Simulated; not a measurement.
# The 2H-WSeTe bilayer (2H stacking) between two gates, part 3 of 3

Aim: screening and gap of the neutral 2H-WSeTe bilayer (2H stacking) between oppositely charged gates.

Plane-wave DFT, PBE-D3(BJ), built-in PAW.

So far, gap along the path (eV): step 3 (gated layer, displacement field 0, start network) 0.840; step 4 (displacement field 0.905 V/nm) 0.785; step 5 (displacement field 1.81 V/nm) 0.729; step 6 (displacement field 2.71 V/nm) 0.673; step 7 (displacement field 3.62 V/nm) 0.616.

## 8. Gated layer, displacement field -1.81 V/nm

input.yaml reads:

```yaml
crystal:
  lattice:
    - [3.3915397778, 0.0, 0.0]
    - [-1.6957698889, 2.9371596055, 0.0]
    - [0.0, 0.0, 51.0517994257]
  atoms:
    - { symbol: Te, position: [0.3333333333, 0.6666666667, 0.4005735396] }
    - { symbol: W, position: [0.0, 0.0, 0.4374206305] }
    - { symbol: Se, position: [0.3333333333, 0.6666666667, 0.469397503] }
    - { symbol: Te, position: [0.0, 0.0, 0.5305688091] }
    - { symbol: W, position: [0.3333333333, 0.6666666667, 0.567448817] }
    - { symbol: Se, position: [0.0, 0.0, 0.5994264604] }
  periodic: [true, true, false]
  symmetry: { detect: true }
kpoints:
  mp_grid: { grid: [24, 24, 1] }
  band_path:
    path: [[0, 0, 0], [0.5, 0, 0], [0.33333333, 0.33333333, 0], [0, 0, 0]]
    npoints: 16
hamiltonian:
  xc: pbe
  dispersion: d3bj
scf:
  occupations: { method: fermi_dirac, width: 0.02585 }
  convergence: { dr2_threshold: 1.0e-10 }
output:
  forces: true
  eigenvalues: true
  dos: { projected: true, e_range: [-3, 3], de: 0.01 }
  write_potential: true
  write_density: true
  volumetric_format: npy
  elf: true
external_charges:
  - { charge: 0, barrier: 10, axis: 3, height: 34.102, sigma: 0.25 }
  - { charge: 0.009961, axis: 3, height: 35.602, sigma: 0.5 }
  - { charge: 0, barrier: 10, axis: 3, height: 16.95, sigma: 0.25 }
  - { charge: -0.009961, axis: 3, height: 15.45, sigma: 0.5 }
```

The run is started by

```
$ dft run input.yaml --threads 4 --pin off --max-ram 8192MiB --backend cpu --events-out ev --progress --plain --runs-dir out
```

Numbers of over 12 decimals in the logs are rounded to 6 here.

The program printed:

```text
[...]
Crystal: 6 atoms, lattice volume = 508.552 Å³
Basis set: ecut = 420 eV, 9963 PW (Γ), exchange–correlation on 48×48×720 points (8 copies of the dense FFT grid, shifted against one another)
Bands: 56, of which v1, the nominal top of the filled ones, is band 46 counted from 1 (45 counted from 0)
Symmetry: 6 space group operations
[...]
k-points: 61 of 576 (time reversal used)
[...]
--- Band table (eV; the first three rows and the last of 61) ---
  k-point 0: bands = [... 42 lower, -5.3748, -5.3748, -5.1423, -4.6291, -2.1914, -2.1914, -1.6818, -1.6818, ... 6 higher]
  k-point 1: bands = [... 42 lower, -5.4470, -5.4093, -5.0985, -4.6542, -2.2493, -2.1765, -1.7670, -1.6643, ... 6 higher]
  k-point 2: bands = [... 42 lower, -5.5865, -5.5008, -5.0582, -4.7360, -2.3727, -2.1575, -1.9562, -1.8643, ... 6 higher]
  k-point 60: bands = [... 42 lower, -7.1259, -6.6766, -5.0822, -4.6230, -3.5642, -3.1046, -2.8592, -2.1001, ... 6 higher]
[key lines of the parts left out:]
SCF converged after 18 iterations
Free energy (F): -45671.939590 eV
Fermi energy:    -4.155052 eV
```

Run time: 78 s. Hardware: 4 threads of Intel Xeon Platinum 8375C at 2.90GHz (Ice Lake), shared host; peak memory 2 GiB.

The gap, the smaller of path and mesh, is 0.946 eV.

## 9. The series together

This step: plane-wave DFT, PBE-D3(BJ), built-in PAW; response to a displacement field between two gates.

The potential behind each gate is read from every run and counted from the uncharged case.

This step gave:

| Quantity | Value |
| --- | --- |
| electrostatic distance between the gates | 8.296 Å |
| geometric distance between the gates | 20.15 Å |

Electron's potential behind the upper gate less behind the lower, less the value without field. Table of step of the electron's potential energy between the gates by displacement field D/eps0:

```
displacement field D/eps0 (V/nm)  step of the electron's potential energy between the gates (eV)
                           -1.81                                                           -1.50
                            0.00                                                               0
                            0.90                                                           0.751
                            1.81                                                            1.50
                            2.71                                                            2.25
                            3.62                                                            3.00
```

The smaller of the gaps on the path and on the k-mesh, counted as 0 under 0.03 eV. The gap by displacement field D/eps0:

```
displacement field D/eps0 (V/nm)  gap (eV)
                           -1.81     0.946
                            0.00     0.840
                            0.90     0.785
                            1.81     0.729
                            2.71     0.673
                            3.62     0.616
```

By hand: 3.62 V/nm over the 20.15 Å between the sheets would give 7.29 V in vacuum; the run has 3.00 V, as over 8.29 Å.

## 10. A changed input

This step: plane-wave DFT, PBE-D3(BJ), built-in PAW.

An input spoilt on purpose, to show how the run answers: it repeats the earlier run at 0.905 V/nm with scf.max_iter to 1.

input.yaml, the sections that differ from step 8:

```yaml
scf:
  occupations: { method: fermi_dirac, width: 0.02585 }
  convergence: { dr2_threshold: 1.0e-10 }
  max_iter: 1
output:
  forces: true
  eigenvalues: true
  write_potential: true
  write_density: true
  volumetric_format: npy
external_charges:
  - { charge: 0, barrier: 10, axis: 3, height: 34.102, sigma: 0.25 }
  - { charge: -0.004981, axis: 3, height: 35.602, sigma: 0.5 }
  - { charge: 0, barrier: 10, axis: 3, height: 16.95, sigma: 0.25 }
  - { charge: 0.004981, axis: 3, height: 15.45, sigma: 0.5 }
# crystal, kpoints, hamiltonian: as in step 8
```

The program printed:

```text
Engine: dft, x86_64-unknown-linux-gnu
Pseudopotentials: kind: paw
Pseudopotential: Te, paw, valence charge 16, recommended cutoff 420 eV (normal), Te.paw
Pseudopotential: W, paw, valence charge 14, recommended cutoff 420 eV (normal), W.paw
Pseudopotential: Se, paw, valence charge 16, recommended cutoff 420 eV (normal), Se.paw
Functional definition: PBE
  parameter kappa = 0.804
  parameter beta = 0.066725
  exchange = pbe_x(kappa = kappa, mu = beta*pi^2/3)
  correlation = pbe_c(beta = beta)
Crystal: 6 atoms, lattice volume = 508.552 Å³
Basis set: ecut = 420 eV, 9963 PW (Γ), exchange–correlation on 48×48×720 points (8 copies of the dense FFT grid, shifted against one another)
Bands: 56, of which v1, the nominal top of the filled ones, is band 46 counted from 1 (45 counted from 0)
Symmetry: 6 space group operations
Space group: P3m1 (ITA 156), of the structure as read, at distance tolerance 8.0e-5 Å
k-points: 61 of 576 (time reversal used)
Non-local potential: Te, projectors of the file, l = 0: 2, l = 1: 2, l = 2: 2, l = 3: 2
Non-local potential: W, projectors of the file, l = 0: 3, l = 1: 2, l = 2: 2, l = 3: 1
Non-local potential: Se, projectors of the file, l = 0: 2, l = 1: 2, l = 2: 3, l = 3: 1
PAW form: soft (Blöchl's): semilocal exchange-correlation on the pseudo side does not see the compensation charge
PAW one-centre angular grid: Te, 590 points (default); XC on 64 Gauss nodes
PAW one-centre angular grid: W, 590 points (default); XC on 64 Gauss nodes
PAW one-centre angular grid: Se, 590 points (default); XC on 64 Gauss nodes
Initial density: superposition of atomic densities (neutral atoms: chi_scale 0, normalization atom, screened)
Initial wavefunctions: pseudopotential atomic-orbital guess
Functional: x = pbe(κ = 0.804, μ = 0.219515), c = pbe(β = 0.066725)
SCF iter   1: F=—  HF=-45672.624387 eV  |F-HF|=—  |Δ(HF+E_count)|=         —  Δρ=1.58e-2  dr2=4.54e0  ethr=3.10e-3  ⟨swp⟩=14.6  Hψ=58607  notcnv=0
preconditioner: auto → Resta (q_TF=auto, 2.052 Å⁻¹)  ε∞=2.4  [insulator: Δε(μ)=1.074 eV  Ē_g=8.413 eV  σ=0.026 eV  W_gap=1.00  n_scr=32 (ndim 8)  ℏωp=9.9 eV  f_vac=0.723  D(μ)=0.00/eV (n_scr^D=0)  ε∞_Penn≈2.4  vacuum switching on, ρ_ref=5.1e-3 e/Å³]
Error: did not converge after 1 iterations: dr2 = 4.54e0 (threshold 1.00e-10), under the density mixer `msr1`, which `scf.mixing.algorithm: auto` chose by the deck's other keys (type `scf.mixing.algorithm: msr1` to keep it); raise `scf.max_iter`, which need not help a stalled SCF, or adjust the mixing (`scf.mixing`) or, under a smearing, its width (`scf.occupations.width`, in either direction: another width is another result); this SCF holds its density and magnetisation to the symmetry operations that it keeps, and cannot end on a state that breaks one of them: if the state sought breaks one, re-run with `crystal.symmetry.detect: [rest of the remark cut]
```

It took 20 s on 4 threads; peak memory 1.7 GiB.

The run stopped without converging, so none of its numbers is a property of the system.

The program's message: “Error: did not converge after 1 iterations: dr2 = 4.54e0 (threshold 1.00e-10), under the density mixer `msr1`, which `scf.mixing.algorithm: auto` chose by the deck's other keys (type `scf.mixing.algor …”

The fault put into the input: too few SCF iterations.

## 11. Varying the input

Another changed input: it repeats the earlier run at 0.905 V/nm with scf.mixing.algorithm to anderson, scf.mixing.beta to 0.05, scf.mixing.ndim to 4 and basis.ecutwfc to 800 eV.

input.yaml: that of step 10 with these lines changed.

```diff
@@ -25,3 +25,3 @@
   convergence: { dr2_threshold: 1.0e-10 }
-  max_iter: 1
+  mixing: { algorithm: anderson, beta: 0.05, ndim: 4 }
 output:
@@ -37 +37,3 @@
   - { charge: 0.004981, axis: 3, height: 15.45, sigma: 0.5 }
+basis:
+  ecutwfc: "800 eV"
```

The program printed:

```text
[...]
Crystal: 6 atoms, lattice volume = 508.552 Å³
Basis set: ecut = 800 eV, 26149 PW (Γ), exchange–correlation on 64×64×960 points (8 copies of the dense FFT grid, shifted against one another)
Bands: 56, of which v1, the nominal top of the filled ones, is band 46 counted from 1 (45 counted from 0)
Symmetry: 6 space group operations
[...]
k-points: 61 of 576 (time reversal used)
[...]
SCF iter   1: F=—  HF=-45672.634006 eV  |F-HF|=—  |Δ(HF+E_count)|=         —  Δρ=1.57e-2  dr2=4.46e0  ethr=3.10e-3  ⟨swp⟩=20.0  Hψ=25654  notcnv=0
[...]
SCF iter  42: F=-45671.931720 eV  HF=-45671.931720 eV  |F-HF|=8.66e-10  |Δ(HF+E_count)|=  5.46e-10  Δρ=9.50e-8  dr2=4.51e-11  ethr=1.00e-12  ⟨swp⟩=9.3  Hψ=18364  notcnv=0
SCF 1 converged in 42 iterations: F = -45671.931720 eV  dr2 = 4.51e-11
[...]
SCF converged after 42 iterations
Stability not checked: this state was not tested for a lower state beside it, because the mixer in use, unlike msr1, does not test its closes by its own steps (another_mixer; see scf.mixing.algorithm and scf.lower_state_search)
Free energy (F): -45671.931720 eV
[...]
Internal energy: -45671.931720 eV  (E = F + TS)
E sigma→0 (E₀):  -45671.931720 eV
Fermi energy:    -4.187822 eV
[...]
--- Forces (eV/Å), atoms and charges each counted from 1 ---
  atom   1  Te    -0.00000000    -0.00000000     0.01859442
  atom   2  W      0.00000000     0.00000000    -0.00796831
  atom   3  Se    -0.00000000    -0.00000000     0.00472318
  atom   4  Te     0.00000000     0.00000000     0.00605783
  atom   5  W     -0.00000000    -0.00000000    -0.01112304
  atom   6  Se     0.00000000     0.00000000    -0.00192534
  external charge   1     0.00000000     0.00000000     0.00666987
  external charge   2     0.00000000     0.00000000    -0.00022548
  external charge   3     0.00000000     0.00000000    -0.01502649
  external charge   4     0.00000000     0.00000000     0.00022499
  max |Σ_I F_I| component, the external charges' with the atoms': 1.63e-6 eV/Å
--- Band table (eV; the first three rows and the last of 61) ---
  k-point 0: bands = [... 42 lower, -5.3137, -5.3137, -5.1404, -4.6182, -2.3020, -2.3020, -1.6048, -1.6048, ... 6 higher]
  k-point 1: bands = [... 42 lower, -5.4031, -5.3484, -5.0850, -4.6414, -2.3593, -2.2867, -1.6885, -1.6126, ... 6 higher]
  k-point 2: bands = [... 42 lower, -5.5597, -5.4408, -5.0497, -4.7122, -2.4809, -2.2670, -2.0114, -1.8704, ... 6 higher]
  k-point 60: bands = [... 42 lower, -7.2316, -6.6206, -5.2049, -4.5697, -3.6867, -3.0426, -2.9497, -2.0743, ... 6 higher]
```

Wall time 5.2 min (4 threads); peak memory 4 GiB; 20 min of CPU time.

Numbers from this step:

| Item | Value |
| --- | --- |
| gap along the path | 0.7847 eV |
| smallest direct gap along the path | 0.8830 eV |
| gap, the smaller of path and mesh | 0.7847 eV |
| potential beyond the upper barrier and gate, less the barrier, from the Fermi level | 5.213 eV |

Electronic bands along the path, in eV, zero at the Fermi level of the run, which the smearing sets inside the gap:

```
  point  band 43  band 44  band 45  band 46  band 47  band 48  band 49  band 50
      Γ    -1.13    -1.13    -0.95    -0.43     1.89     1.89     2.58     2.58
halfway    -2.03    -1.69    -1.38    -1.15     0.75     1.39     1.41     2.02
      M    -1.95    -1.53    -1.28    -0.86     1.23     1.29     1.87     2.01
halfway    -2.84    -2.35    -1.27    -0.61     0.97     1.55     1.66     1.91
      K    -3.04    -2.43    -1.02    -0.38     0.50     1.15     1.24     2.11
halfway    -2.11    -1.66    -1.49    -0.84     0.46     1.08     1.28     1.73
      Γ    -1.13    -1.13    -0.95    -0.43     1.89     1.89     2.58     2.58
```

| quantity | this run | earlier run | difference |
| --- | --- | --- | --- |
| gap along the path (eV) | 0.7847 | 0.7848 | -1.3e-4 |
| smallest direct gap along the path (eV) | 0.8830 | 0.8830 | 1.3e-5 |
| potential beyond the upper barrier and gate, less the barrier, from the Fermi level (eV) | 5.213 | 5.214 | -4.7e-4 |

Nothing in the table moves by 0.01 in its unit. The run took 42 SCF cycles against 20.

On this path the gap is indirect, 0.78 eV, with the valence top at K and the conduction bottom between K and Γ. The least direct gap is 0.88 eV.

## 12. Summary of results

| Item | Value |
| --- | --- |
| gap with uncharged gates | 0.840 eV |
| electrostatic distance between the gates | 8.30 Å |
| geometric distance between the gates | 20.2 Å |
| gap at 3.62 V/nm | 0.616 eV |

What this shows: The gap goes from 0.84 to 0.62 eV at 3.6 V/nm. The layers screen the field: the voltage is that of a vacuum gap 11.9 Å narrower than the real distance. The gates are charged sheets behind model barriers, not atoms. Gaps are the smaller of those on the path and on the mesh; band edges between these points would make them smaller still. Spin-orbit coupling is left out, which matters for the bands of elements this heavy.

[Logs are printed without paths, hosts, clocks, repeated set-up lines and the standing remarks that a program may print on its own settings, such as how far it seeks lower states.]

[Hosts, paths, dates, database ids (printed as entryN), source tags and the programs' standing remarks are cut or masked in the printed files.]

[Maps of the electrostatic potential energy from the program leave out the sawtooth potential of an applied field or a dipole correction, so their vacuum need not be flat; planar profiles and work functions include it.]
